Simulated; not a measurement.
**How fast states decay through CaMgNCl**

Wanted: the relaxed cell of CaMgNCl, its band edges and its decay constants. It is built by putting Mg for part of the Ca in the Ca2NCl structure of space group R-3m, with the volume rescaled by atomic radii. The parent structure comes from the Materials Project.

Method: PBE DFT, plane waves, PAW files, in the first sound run; inputs show where later runs differ.

The structure was built from a prototype and need not be the compound's stable phase.

### Step 1. Set-up

Symmetry: R3m, No. 160, trigonal system. The conventional cell has a = 3.499 Å, b = 3.499 Å, c = 18.871 Å, α = 90.00°, β = 90.00°, γ = 120.00°. Nearest to Ca lie 3 N at 2.34 Å and 3 Cl at 2.82 Å. Mg has 3 N at 2.34 Å and 3 Cl at 2.82 Å nearest. Nearest to N lie 3 Ca at 2.34 Å and 3 Mg at 2.34 Å. Cl has 3 Ca at 2.82 Å and 3 Mg at 2.82 Å nearest. It derives from Ca2NCl. Mg for part of the Ca in the Ca2NCl structure of space group R-3m. Farther neighbours and most contacts between anions are not listed.

### Step 2. Relaxing the new crystal

The substituted atoms don't fit the parent's cell, so cell and atoms relax together. A small smearing keeps the run stable in case the gap closes on the way.

Contents of input.yaml:

```yaml
crystal:
  lattice:
    - [1.749622613, 1.0101450866, 6.2903591073]
    - [-1.749622613, 1.0101450866, 6.2903591073]
    - [0.0, -2.0202901732, 6.2903591073]
  atoms:
    - { symbol: Ca, position: [0.77112642, 0.77112642, 0.77112642] }
    - { symbol: Mg, position: [0.22887358, 0.22887358, 0.22887358] }
    - { symbol: "N", position: [0.5, 0.5, 0.5] }
    - { symbol: Cl, position: [0.0, 0.0, 0.0] }
kpoints:
  mp_grid: { grid: [8, 8, 8] }
scf:
  occupations: { method: gaussian, width: 0.03 }
hamiltonian:
  xc: pbe
output:
  forces: true
  stress: true
relax:
  f_tol: 0.02
  max_steps: 60
  cell: {}
```

On the command line:

```bash
> dft run input.yaml --threads 2 --pin off --max-ram 4096MiB --backend cpu --events-out ev --progress --plain --runs-dir out
```

Numbers of over 12 decimals in the logs are rounded to 6 here.

The program printed:

```text
basis.fft_grid_basis auto: the FFT boxes are laid along the combinations [[1, 0, -1], [0, 1, -1], [0, 0, 1]] of the cell's own vectors, 3.499, 3.499 and 6.607 Å long. The dense box has 24×24×45 points. Along the cell's own vectors, as sized, it would have 45×45×45, 3.52 times as many. Of the 6 symmetry operations that the crystal satisfies within crystal.symmetry.tolerance (time reversal apart; of a slab, those that  [...]
Engine: dft, aarch64-unknown-linux-gnu
Pseudopotentials: kind: paw
Pseudopotential: Ca, paw, valence charge 10, recommended cutoff 420 eV (normal), Ca.paw
Pseudopotential: Mg, paw, valence charge 10, recommended cutoff 420 eV (normal), Mg.paw
Pseudopotential: N, paw, valence charge 5, recommended cutoff 420 eV (normal), N.paw
Pseudopotential: Cl, paw, valence charge 7, recommended cutoff 420 eV (normal), Cl.paw
Functional definition: PBE
  parameter kappa = 0.804
  parameter beta = 0.066725
  exchange = pbe_x(kappa = kappa, mu = beta*pi^2/3)
  correlation = pbe_c(beta = beta)
Crystal: 4 atoms, lattice volume = 66.704 Å³
Basis set: ecut = 420 eV, 1293 PW (Γ), FFT grids on a1−a3, a2−a3, a3, exchange–correlation on 48×48×90 points (8 copies of the dense FFT grid, shifted against one another)
Bands: 20, of which v1, the nominal top of the filled ones, is band 16 counted from 1 (15 counted from 0)
Symmetry: 6 space group operations
Space group: R3m (ITA 160), of the structure as read, at distance tolerance 4.1e-5 Å
k-points: 65 of 512 (time reversal used)
Non-local potential: Ca, projectors of the file, l = 0: 3, l = 1: 2, l = 2: 2
Non-local potential: Mg, projectors of the file, l = 0: 3, l = 1: 2, l = 2: 1
Non-local potential: N, projectors of the file, l = 0: 2, l = 1: 2, l = 2: 1
Non-local potential: Cl, projectors of the file, l = 0: 2, l = 1: 2, l = 2: 2
PAW form: soft (Blöchl's): semilocal exchange-correlation on the pseudo side does not see the compensation charge
PAW one-centre angular grid: Ca, 110 points (default); XC on 64 Gauss nodes
PAW one-centre angular grid: Mg, 110 points (default); XC on 64 Gauss nodes
PAW one-centre angular grid: N, 110 points (default); XC on 64 Gauss nodes
PAW one-centre angular grid: Cl, 110 points (default); XC on 64 Gauss nodes
Initial density: superposition of atomic densities (neutral atoms: chi_scale 0, normalization atom), corrected by the library's trained network
Initial wavefunctions: pseudopotential atomic-orbital guess
Functional: x = pbe(κ = 0.804, μ = 0.219515), c = pbe(β = 0.066725)
SCF iter   1: F=—  HF=-5209.280689 eV  |F-HF|=—  |Δ(HF+E_count)|=         —  Δρ=1.53e-3  dr2=1.96e-3  ethr=1.77e-3  ⟨swp⟩=7.4  Hψ=7593  notcnv=0
preconditioner: auto → none  [insulator: Δε(μ)=2.238 eV  Ē_g=14.280 eV  σ=0.030 eV  W_gap=1.00  n_scr=16 (ndim 8)  ℏωp=21.3 eV  f_vac=0.000  D(μ)=0.00/eV (n_scr^D=0)  ε∞_Penn≈3.2]
SCF iter   2: F=—  HF=-5209.280052 eV  |F-HF|=—  |Δ(HF+E_count)|=   6.37e-4  Δρ=7.21e-4  dr2=6.00e-4  ethr=6.14e-6  ⟨swp⟩=2.1  Hψ=2516  notcnv=0
SCF iter   3: F=—  HF=-5209.280012 eV  |F-HF|=—  |Δ(HF+E_count)|=   4.01e-5  Δρ=3.80e-4  dr2=1.74e-4  ethr=1.87e-6  ⟨swp⟩=2.0  Hψ=1882  notcnv=0
SCF iter   4: F=—  HF=-5209.279990 eV  |F-HF|=—  |Δ(HF+E_count)|=   2.21e-5  Δρ=1.58e-4  dr2=1.14e-5  ethr=5.44e-7  ⟨swp⟩=2.0  Hψ=1675  notcnv=0
SCF iter   5: F=—  HF=-5209.279978 eV  |F-HF|=—  |Δ(HF+E_count)|=   1.23e-5  Δρ=3.92e-5  dr2=1.10e-6  ethr=3.56e-8  ⟨swp⟩=2.0  Hψ=1726  notcnv=0
SCF iter   6: F=-5209.279978 eV  HF=-5209.279978 eV  |F-HF|=2.81e-8  |Δ(HF+E_count)|=   6.90e-7  Δρ=8.83e-6  dr2=3.71e-8  ethr=3.13e-10  ⟨swp⟩=3.6  Hψ=5557  notcnv=0
SCF 1 converged in 6 iterations: F = -5209.279978 eV  dr2 = 3.71e-8
  greatest PAW one-centre occupation: 1.000 electrons in one spin orbital (limit 2), on the Mg atom at site 1 (counted from 0), in its partial waves of l = 0
relax step   1: F+E_penalty+E_count = -5209.27997834 eV  Δ(F+E_penalty+E_count) = +0.000e0 eV  max|allowed force component| = 1.454e0 eV/Å  Δτ_max = 0.0000 Å  P = +0.295 GPa  Ω = 66.704 Å³  (6 SCF iters, dr2 threshold 1.00e-7 eV, accepted)
Crystal: 4 atoms, lattice volume = 69.421 Å³
Basis set: ecut = 420 eV, 1317 PW (Γ), FFT grids on a1−a3, a2−a3, a3, exchange–correlation on 48×48×90 points (8 copies of the dense FFT grid, shifted against one another)
Initial density: handed on by an earlier stage of this run
Initial wavefunctions: those handed on with the density
iter 1 solved again at ethr=8.42e-4 eV; its pass at ethr=3.10e-3 eV (dr2=2.69e-1 eV) is discarded
SCF iter   1: F=—  HF=-5209.322628 eV  |F-HF|=—  |Δ(HF+E_count)|=         —  Δρ=1.88e-2  dr2=2.66e-1  ethr=8.42e-4  ⟨swp⟩=1.0  Hψ=8778  notcnv=0
preconditioner: auto → none  [insulator: Δε(μ)=2.884 eV  Ē_g=14.224 eV  σ=0.030 eV  W_gap=1.00  n_scr=16 (ndim 8)  ℏωp=20.9 eV  f_vac=0.007  D(μ)=0.00/eV (n_scr^D=0)  ε∞_Penn≈3.2]
SCF iter   2: F=—  HF=-5209.267738 eV  |F-HF|=—  |Δ(HF+E_count)|=   5.49e-2  Δρ=8.13e-3  dr2=4.97e-2  ethr=8.30e-4  ⟨swp⟩=2.7  Hψ=2345  notcnv=0
SCF iter   3: F=—  HF=-5209.262135 eV  |F-HF|=—  |Δ(HF+E_count)|=   5.60e-3  Δρ=4.13e-3  dr2=1.06e-2  ethr=1.55e-4  ⟨swp⟩=2.6  Hψ=2015  notcnv=0
SCF iter   4: F=—  HF=-5209.261951 eV  |F-HF|=—  |Δ(HF+E_count)|=   1.84e-4  Δρ=1.86e-3  dr2=1.49e-3  ethr=3.31e-5  ⟨swp⟩=2.0  Hψ=1956  notcnv=0
SCF iter   5: F=—  HF=-5209.262207 eV  |F-HF|=—  |Δ(HF+E_count)|=   2.55e-4  Δρ=4.86e-4  dr2=8.40e-5  ethr=4.67e-6  ⟨swp⟩=2.4  Hψ=1981  notcnv=0
SCF iter   6: F=—  HF=-5209.262242 eV  |F-HF|=—  |Δ(HF+E_count)|=   3.47e-5  Δρ=9.06e-5  dr2=3.58e-6  ethr=2.63e-7  ⟨swp⟩=2.0  Hψ=1964  notcnv=0
SCF iter   7: F=-5209.262244 eV  HF=-5209.262244 eV  |F-HF|=5.12e-8  |Δ(HF+E_count)|=   2.28e-6  Δρ=1.11e-5  dr2=5.59e-8  ethr=1.25e-9  ⟨swp⟩=5.0  Hψ=5082  notcnv=0
SCF 2 converged in 7 iterations: F = -5209.262244 eV  dr2 = 5.59e-8
relax step   2: F+E_penalty+E_count = -5209.26224400 eV  Δ(F+E_penalty+E_count) = +1.773e-2 eV  max|allowed force component| = 1.462e0 eV/Å  Δτ_max = 0.1565 Å  P = -1.054 GPa  Ω = 69.421 Å³  energy of the carried Pulay correction = -2.252e-3 eV  (7 SCF iters, dr2 threshold 4.00e-7 eV, rejected (line search))
Crystal: 4 atoms, lattice volume = 67.230 Å³
Basis set: ecut = 420 eV, 1305 PW (Γ), FFT grids on a1−a3, a2−a3, a3, exchange–correlation on 48×48×90 points (8 copies of the dense FFT grid, shifted against one another)
iter 1 solved again at ethr=3.97e-4 eV; its pass at ethr=3.10e-3 eV (dr2=1.27e-1 eV) is discarded
SCF iter   1: F=—  HF=-5209.480332 eV  |F-HF|=—  |Δ(HF+E_count)|=         —  Δρ=1.32e-2  dr2=1.29e-1  ethr=3.97e-4  ⟨swp⟩=1.0  Hψ=8639  notcnv=0
preconditioner: auto → none  [insulator: Δε(μ)=2.446 eV  Ē_g=14.201 eV  σ=0.030 eV  W_gap=1.00  n_scr=16 (ndim 8)  ℏωp=21.2 eV  f_vac=0.000  D(μ)=0.00/eV (n_scr^D=0)  ε∞_Penn≈3.2]
SCF iter   2: F=—  HF=-5209.451665 eV  |F-HF|=—  |Δ(HF+E_count)|=   2.87e-2  Δρ=5.76e-3  dr2=3.13e-2  ethr=3.97e-4  ⟨swp⟩=3.0  Hψ=2358  notcnv=0
SCF iter   3: F=—  HF=-5209.446511 eV  |F-HF|=—  |Δ(HF+E_count)|=   5.15e-3  Δρ=3.07e-3  dr2=5.43e-3  ethr=9.77e-5  ⟨swp⟩=2.4  Hψ=1980  notcnv=0
SCF iter   4: F=—  HF=-5209.446164 eV  |F-HF|=—  |Δ(HF+E_count)|=   3.47e-4  Δρ=1.38e-3  dr2=7.68e-4  ethr=1.70e-5  ⟨swp⟩=1.9  Hψ=1879  notcnv=0
SCF iter   5: F=—  HF=-5209.446238 eV  |F-HF|=—  |Δ(HF+E_count)|=   7.40e-5  Δρ=3.20e-4  dr2=3.55e-5  ethr=2.40e-6  ⟨swp⟩=2.7  Hψ=2370  notcnv=0
SCF iter   6: F=—  HF=-5209.446282 eV  |F-HF|=—  |Δ(HF+E_count)|=   4.48e-5  Δρ=4.83e-5  dr2=8.98e-7  ethr=1.11e-7  ⟨swp⟩=2.3  Hψ=2121  notcnv=0
SCF iter   7: F=—  HF=-5209.446280 eV  |F-HF|=—  |Δ(HF+E_count)|=   2.21e-6  Δρ=5.71e-6  dr2=1.78e-8  ethr=2.81e-9  ⟨swp⟩=2.1  Hψ=1880  notcnv=0
SCF iter   8: F=—  HF=-5209.446280 eV  |F-HF|=—  |Δ(HF+E_count)|=   9.84e-9  Δρ=1.59e-6  dr2=1.45e-9  ethr=5.56e-11  ⟨swp⟩=2.0  Hψ=2017  notcnv=0
SCF iter   9: F=—  HF=-5209.446280 eV  |F-HF|=—  |Δ(HF+E_count)|=  5.39e-10  Δρ=3.69e-7  dr2=5.62e-11  ethr=4.55e-12  ⟨swp⟩=2.0  Hψ=2015  notcnv=0
SCF iter  10: F=-5209.446280 eV  HF=-5209.446280 eV  |F-HF|=1.82e-12  |Δ(HF+E_count)|=  7.91e-11  Δρ=7.28e-8  dr2=2.19e-12  ethr=1.00e-12  ⟨swp⟩=4.0  Hψ=4579  notcnv=0
SCF 3 converged in 10 iterations: F = -5209.446280 eV  dr2 = 2.19e-12
relax step   3: F+E_penalty+E_count = -5209.44628013 eV  Δ(F+E_penalty+E_count) = -1.663e-1 eV  max|allowed force component| = 6.568e-1 eV/Å  Δτ_max = 0.0772 Å  P = -0.425 GPa  Ω = 67.230 Å³  energy of the carried Pulay correction = -4.428e-4 eV  (10 SCF iters, accepted)
[...]
relax step   4: F+E_penalty+E_count = -5209.48071303 eV  Δ(F+E_penalty+E_count) = -3.443e-2 eV  max|allowed force component| = 1.061e-1 eV/Å  Δτ_max = 0.0545 Å  P = -0.919 GPa  Ω = 67.909 Å³  energy of the carried Pulay correction = -1.010e-3 eV  (6 SCF iters, dr2 threshold 4.00e-7 eV, accepted)
[...]
relax step   5: F+E_penalty+E_count = -5209.48421995 eV  Δ(F+E_penalty+E_count) = -3.507e-3 eV  max|allowed force component| = 3.238e-2 eV/Å  Δτ_max = 0.0124 Å  P = -0.327 GPa  Ω = 67.422 Å³  energy of the carried Pulay correction = -6.042e-4 eV  (6 SCF iters, dr2 threshold 4.00e-7 eV, accepted)
[...]
relax step   6: F+E_penalty+E_count = -5209.48477133 eV  Δ(F+E_penalty+E_count) = -5.514e-4 eV  max|allowed force component| = 7.443e-3 eV/Å  Δτ_max = 0.0033 Å  P = +0.035 GPa  Ω = 67.127 Å³  energy of the carried Pulay correction = -3.564e-4 eV  (6 SCF iters, dr2 threshold 2.83e-7 eV, accepted)
[...]
relax step   7: F+E_penalty+E_count = -5209.48478332 eV  Δ(F+E_penalty+E_count) = -1.199e-5 eV  max|allowed force component| = 3.731e-4 eV/Å  Δτ_max = 0.0004 Å  P = -0.003 GPa  Ω = 67.161 Å³  energy of the carried Pulay correction = -3.847e-4 eV  (6 SCF iters, dr2 threshold 2.22e-8 eV, accepted)
Initial wavefunctions: pseudopotential atomic-orbital guess (no wavefunctions were taken with the density)
iter 1 solved again at ethr=2.05e-6 eV; its pass at ethr=3.10e-3 eV (dr2=6.56e-4 eV) is discarded
SCF iter   1: F=—  HF=-5209.485206 eV  |F-HF|=—  |Δ(HF+E_count)|=         —  Δρ=3.63e-5  dr2=1.01e-7  ethr=2.05e-6  ⟨swp⟩=2.2  Hψ=10399  notcnv=0
eigensolver tolerance schedule: the retry pair's looser diagonalisation over-reported the residual by 6490.30 of it (diagonalisation noise at an unbounded share of the residual, at the tolerance the schedule requests for it); recorded, not acted on — ethr = c·dr2/N_el stays at c = 1.0e-1
preconditioner: auto → none  [insulator: Δε(μ)=2.576 eV  Ē_g=14.241 eV  σ=0.030 eV  W_gap=1.00  n_scr=16 (ndim 8)  ℏωp=21.3 eV  f_vac=0.000  D(μ)=0.00/eV (n_scr^D=0)  ε∞_Penn≈3.2]
SCF iter   2: F=—  HF=-5209.485189 eV  |F-HF|=—  |Δ(HF+E_count)|=   1.63e-5  Δρ=1.80e-5  dr2=2.26e-8  ethr=3.16e-10  ⟨swp⟩=3.2  Hψ=2980  notcnv=0
SCF iter   3: F=—  HF=-5209.485190 eV  |F-HF|=—  |Δ(HF+E_count)|=   8.53e-7  Δρ=7.37e-6  dr2=2.96e-9  ethr=7.06e-11  ⟨swp⟩=2.0  Hψ=1755  notcnv=0
SCF iter   4: F=—  HF=-5209.485190 eV  |F-HF|=—  |Δ(HF+E_count)|=   1.75e-7  Δρ=7.22e-7  dr2=8.25e-10  ethr=9.26e-12  ⟨swp⟩=2.1  Hψ=2084  notcnv=0
SCF iter   5: F=—  HF=-5209.485190 eV  |F-HF|=—  |Δ(HF+E_count)|=  6.73e-11  Δρ=3.21e-7  dr2=1.05e-10  ethr=2.58e-12  ⟨swp⟩=2.0  Hψ=1680  notcnv=0
SCF iter   6: F=-5209.485190 eV  HF=-5209.485190 eV  |F-HF|=6.37e-12  |Δ(HF+E_count)|=  2.82e-11  Δρ=1.31e-7  dr2=4.99e-12  ethr=1.00e-12  ⟨swp⟩=4.0  Hψ=4521  notcnv=0
SCF 8 converged in 6 iterations: F = -5209.485190 eV  dr2 = 4.99e-12
relax step   8: F+E_penalty+E_count = -5209.48519038 eV  Δ(F+E_penalty+E_count) = -4.071e-4 eV  max|allowed force component| = 3.871e-4 eV/Å  Δτ_max = 0.0000 Å  P = +0.005 GPa  Ω = 67.161 Å³  stress off target by 2.29e-2 GPa  SCF on the basis re-selected at this cell (its energy is not comparable with the rows above)  (6 SCF iters)
basis re-selected at this cell: Δ(F+E_penalty+E_count) = -4.071e-4 eV, ΔP = +0.008 GPa vs the last step (what re-selecting the basis moved, of the pressure what is left beyond the Pulay correction that the steps carried, after the strain that the cell walked since its last selection, with what the two solves' SCF thresholds leave and, on support functions, any second-order correction that the steps lacked; it is no m [...]
SCF converged after 6 iterations
Free energy (F): -5209.485190 eV
Harris-Foulkes:  -5209.485190 eV  (|F-HF|=6.37e-12)
Internal energy: -5209.485190 eV  (E = F + TS)
E sigma→0 (E₀):  -5209.485190 eV
Fermi energy:    8.340148 eV
--- Per-component energies (eV) ---
  E_band       = -449.954154
  E_kinetic    = 648.208219
  E_local      = -2728.833163  (includes V_loc(G=0)·N_el)
  E_nonlocal   = 232.720995
  E_hartree    = 958.295437
  E_xc         = -336.079216
  E_vxc        = -410.535971  (∫ρ·V_xc dr)
  E_paw        = -1936.947619  (= ΣΔE_a)
  E_vpaw       = -108.105268  (= ΣTr[D̂ρ^β])
  E_aug_tail   = 0.000169  (compensation charges beyond the density's cutoff)
  E_ewald      = -2046.850013
  E_smearing   = -0.000000  (= −TS)
  E_closure    = 0.000000  (closes the sum)
  Σ components = -5209.485190   (vs F -5209.485190, Δ=0.00e0)
--- Forces (eV/Å), atoms counted from 1 ---
  atom   1  Ca    -0.00000000     0.00000000    -0.00027213
  atom   2  Mg     0.00000000    -0.00000000     0.00025152
  atom   3  N      0.00000000     0.00000000    -0.00036737
  atom   4  Cl     0.00000000    -0.00000000     0.00038680
  max |Σ_I F_I| component: 1.18e-6 eV/Å
--- Stress (GPa, compression-positive) ---
       -0.003987       0.000000       0.000000
        0.000000      -0.003987      -0.000000
        0.000000      -0.000000       0.022933
  P = ⅓ Tr σ = 0.0050 GPa (0.050 kbar)
--- Relaxed structure (7 steps of the walk, 6 accepted, 1 SCFs on fresh bases) ---
  F+E_penalty+E_count = -5209.48519038 eV   max|allowed force component| = 3.871e-4 eV/Å   (the final SCF, on the basis selected at the relaxed cell)
  cell:  # Å, volume = 67.1608 Å³
    - [1.747612, 1.008984, 6.347971]
    - [-1.747612, 1.008984, 6.347971]
    - [-1.778666043059963e-18, -2.017969, 6.347971]
  atoms:
    - { symbol: Ca, position: [0.772573, 0.772573, 0.772573] }
    - { symbol: Mg, position: [0.222760, 0.222760, 0.222760] }
    - { symbol: N, position: [0.507180, 0.507180, 0.507180] }
    - { symbol: Cl, position: [-0.00251216, -0.00251216, -0.00251216] }
```

It took 26 s on 2 threads of Arm Neoverse V2, shared host; peak memory 0.41 GiB.

The steps of the relaxation:

| step | energy less that of the first step (eV) | largest force component (eV/Å) | pressure (GPa) | volume (Å³) |
| --- | --- | --- | --- | --- |
| 1 | 0.0000 | 1.4537 | 0.30 | 66.70 |
| 2 | 0.0177 | 1.4616 | -1.05 | 69.42 |
| 3 | -0.1663 | 0.6568 | -0.43 | 67.23 |
| 4 | -0.2007 | 0.1061 | -0.92 | 67.91 |
| 5 | -0.2042 | 0.0324 | -0.33 | 67.42 |
| 6 | -0.2048 | 0.0074 | 0.03 | 67.13 |
| 7 | -0.2048 | 0.0004 | 0.00 | 67.16 |
| 8* | -0.2052 | 0.0004 | 0.00 | 67.16 |

Relaxation steps marked * repeat the geometry before them on a plane-wave basis chosen anew for their cell, so energy and pressure can jump there. Relaxation step 2 was tried and not accepted.

The run keeps the 6 symmetry operations that it works with, so distortions that break them were not tested.

| conventional cell, symmetrised | before | after | change |
| --- | --- | --- | --- |
| a (Å) | 3.499 | 3.495 | -0.1 % |
| b (Å) | 3.499 | 3.495 | -0.1 % |
| c (Å) | 18.871 | 19.044 | +0.9 % |
| volume (Å³/atom) | 16.68 | 16.79 | +0.7 % |

The atoms that moved most (Å, as changes of fractional coordinates times the final cell):

| atom | dx | dy | dz | length |
| --- | --- | --- | --- | --- |
| N3 | 0.000 | 0.000 | 0.137 | 0.137 |
| Mg2 | 0.000 | 0.000 | -0.116 | 0.116 |
| Cl4 | 0.000 | 0.000 | -0.048 | 0.048 |
| Ca1 | 0.000 | 0.000 | 0.028 | 0.028 |

Final coordinates:

```xyz
4
Lattice="1.7476 1.0090 6.3480 -1.7476 1.0090 6.3480 0.0000 -2.0180 6.3480" Properties=species:S:1:pos:R:3 pbc="T T T"
Ca    0.0000    0.0000   14.7128
Mg    0.0000    0.0000    4.2422
N     0.0000    0.0000    9.6587
Cl    0.0000    0.0000   -0.0478
```

Numbers from this step:

```
free energy  : -5209.4852 eV
Fermi energy : 8.340 eV
pressure     : 0.004986 GPa
```

The largest force component on a free atom ends at 3.9e-4 eV/Å.

### Step 3. Band edges

The energy window and the wavevectors of the next steps follow from the band edges, so these are searched first, off the mesh as well.

Contents of input.yaml:

```yaml
crystal:
  lattice:
    - [1.7476122783, 1.0089844193, 6.3479705287]
    - [-1.7476122783, 1.0089844193, 6.3479705287]
    - [0.0, -2.0179688386, 6.3479705287]
  atoms:
    - { symbol: Ca, position: [0.7725725714, 0.7725725714, 0.7725725714] }
    - { symbol: Mg, position: [0.2227597584, 0.2227597584, 0.2227597584] }
    - { symbol: "N", position: [0.5071798284, 0.5071798284, 0.5071798284] }
    - { symbol: Cl, position: [-0.0025121581, -0.0025121581, -0.0025121581] }
kpoints:
  mp_grid: { grid: [8, 8, 8] }
  band_path: { path: [VBM, CBM], npoints: 30 }
scf:
  occupations: { method: fixed }
hamiltonian:
  xc: pbe
output:
  eigenvalues: true
  write_potential: true
  write_density: true
  volumetric_format: npy
```

The program printed:

```text
[...]
Crystal: 4 atoms, lattice volume = 67.161 Å³
Basis set: ecut = 420 eV, 1305 PW (Γ), FFT grids on a1−a2, a2, −a2+a3
Bands: 20, of which v1, the nominal top of the filled ones, is band 16 counted from 1 (15 counted from 0)
Symmetry: 6 space group operations
[...]
k-points: 65 of 512 (time reversal used)
[...]
SCF iter   1: F=—  HF=-5209.485662 eV  |F-HF|=—  |Δ(HF+E_count)|=         —  Δρ=1.39e-3  dr2=1.47e-3  ethr=1.77e-3  ⟨swp⟩=4.1  Hψ=5974  notcnv=0  defer=74
[...]
SCF iter   8: F=-5209.485193 eV  HF=-5209.485193 eV  |F-HF|=2.01e-8  |Δ(HF+E_count)|=   8.25e-9  Δρ=4.03e-6  dr2=2.60e-8  ethr=3.13e-10  ⟨swp⟩=5.5  Hψ=5149  notcnv=0
SCF 1 converged in 8 iterations: F = -5209.485193 eV  dr2 = 2.60e-8
[...]
NSCF: frozen V_eff on 32 k-points
[...]
SCF converged after 8 iterations
Free energy (F): -5209.485193 eV
[...]
Internal energy: -5209.485193 eV  (E = F + TS)
E sigma→0 (E₀):  -5209.485193 eV
Fermi energy:    7.052175 eV
[...]
--- Band table (eV; the first three rows and the last of 65) ---
  k-point 0: bands = [... 12 lower, 4.5317, 6.2887, 7.0522, 7.0522, 9.6280, 12.0161, 12.5323, 12.5323]
  k-point 1: bands = [... 12 lower, 4.4374, 6.1667, 6.6232, 7.0010, 10.2722, 11.8245, 12.4683, 12.6964]
  k-point 2: bands = [... 12 lower, 4.2191, 5.5209, 6.4009, 6.8859, 11.0460, 11.3161, 12.6469, 13.1418]
  k-point 64: bands = [... 12 lower, 4.5502, 5.2894, 7.0067, 7.0067, 11.1749, 11.8870, 12.3898, 12.6023]
```

Wall time 8.2 s (2 threads); peak memory 0.37 GiB.

In the SCF lines HF is the Harris–Foulkes energy and dr2 the Hartree energy of the density residual, in eV; the loop may stop once dr2 is under the threshold and the program's other checks hold. Hψ counts applications of the Hamiltonian.

This step gave:

* Fermi energy: 7.052 eV
* gap on the k-mesh: 2.576 eV
* gap on path: 2.576 eV, by band count; negative where bands overlap
* direct gap on path: 2.576 eV
* edge places on path: 0, 0 1/A along the path

Levels at VBM (eV): -5.16, -2.52, -2.52, -0.76, 0.00, 0.00, 2.58, 4.96, 5.48, 5.48.

The searched edges give 2.58 eV, as on the mesh.

(Part 1 of 2 ends here.)

[Logs are printed without paths, hosts, clocks, repeated set-up lines and the standing remarks that a program may print on its own settings, such as how far it seeks lower states.]

[Hosts, paths, dates, database ids (printed as entryN), source tags and the programs' standing remarks are cut or masked in the printed files.]
